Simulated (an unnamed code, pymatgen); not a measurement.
**From a powder pattern to the unit cell**

Radiation: neutrons of λ = 1.494 Å. One phase. It contains Ba, V, Ti and O. Its calculated density is 5.16 g/cm³.

Simulated with pymatgen: kinematic powder neutron diffraction, constant wavelength, bound coherent scattering lengths of natural elements, Lorentz factor 1/(sin² θ cos θ), nuclear scattering alone; isotropic B of 0.51 Å² (Ba), 0.86 Å² (V), 0.79 Å² (Ti) and 0.97 Å² (O). Listed are lines of intensity 1 or more between 10° and 80°, the first 20.

| 2θ (°) | d (Å) | I |
| --- | --- | --- |
| 13.797 | 6.2193 | 22.8 |
| 20.196 | 4.2606 | 77.7 |
| 27.799 | 3.1097 | 3.4 |
| 28.713 | 3.0127 | 82.4 |
| 31.985 | 2.7113 | 26.5 |
| 34.603 | 2.5118 | 40.5 |
| 40.392 | 2.1638 | 100.0 |
| 41.055 | 2.1303 | 1.5 |
| 42.241 | 2.0731 | 2.8 |
| 43.512 | 2.0153 | 9.8 |
| 46.164 | 1.9054 | 30.6 |
| 50.307 | 1.7575 | 4.4 |
| 51.876 | 1.7078 | 9.4 |
| 54.747 | 1.6247 | 33.6 |
| 60.369 | 1.4857 | 5.9 |
| 61.360 | 1.4640 | 5.3 |
| 61.518 | 1.4606 | 17.8 |
| 63.469 | 1.4202 | 8.5 |
| 65.455 | 1.3817 | 34.2 |
| 66.874 | 1.3557 | 2.6 |

Q: What are the crystal system, the lattice parameters and the possible space groups?

A cell with tetragonal axes accounts for every line: 1/d² = (h² + k²)/a² + l²/c². Least squares over the listed lines gives 1/a² = 0.055089 and 1/c² = 0.025853 Å⁻².

```
2θ (°)  1/d² obs  hkl  1/d² calc
13.797   0.02585  001    0.02585
20.196   0.05509  100    0.05509
27.799   0.10341  002    0.10341
28.713   0.11018  110    0.11018
31.985   0.13603  111    0.13603
34.603   0.15850  102    0.15850
40.392   0.21359  112    0.21359
41.055   0.22036  200    0.22036
42.241   0.23268  003    0.23268
43.512   0.24621  201    0.24621
46.164   0.27545  210    0.27544
50.307   0.32376  202    0.32377
51.876   0.34286  113    0.34285
54.747   0.37886  212    0.37886
60.369   0.45303  203    0.45303
61.360   0.46657  221    0.46656
61.518   0.46874  104    0.46874
63.469   0.49580  300    0.49580
65.455   0.52382  114    0.52383
66.874   0.54412  222    0.54412
```

Cell: a = 4.2606 Å, c = 6.2193 Å; volume 112.9 Å³.

In the true structure no condition holds for general hkl: the lattice is primitive. The space group sets no further condition on zones or rows. Absences alone leave P4, P-4, P4/m, P422, P4mm, P-42m, P-4m2 and P4/mmm; intensities must choose among them.

The cell's mass is ρV/1.6605 = 351 u, which 1 × BaTi2V2O (350.94 u each) matches.

The pattern was computed from this structure, BaTi2V2O, P4/mmm (no. 123):

| site | atom | x | y | z |
| --- | --- | --- | --- | --- |
| 1d | Ba | 1/2 | 1/2 | 1/2 |
| 2g | V | 0 | 0 | 0.7371 |
| 2f | Ti | 1/2 | 0 | 0 |
| 1c | O | 1/2 | 1/2 | 0 |

The structure is made up (other elements in a known structure type) and was relaxed with DFT (PBE) in that symmetry; it need not be stable.

Measured cost of the runs behind these results (BaTi2V2O), all on 4 threads of Arm Neoverse V1, shared host:

| program | run | level | atoms | k-mesh | cutoff | wall time |
| --- | --- | --- | --- | --- | --- | --- |
| pymatgen | neutron powder pattern | – | – | – | – | 1.4 s |
| unnamed code | cell relaxation | PBE, spin-polarised | 6 | 7×7×4 | 420 eV | 64 s |

[Logs are printed without paths, hosts, clocks, repeated set-up lines and the standing remarks that a program may print on its own settings, such as how far it seeks lower states.]

[A formula made up here can match a known compound.]
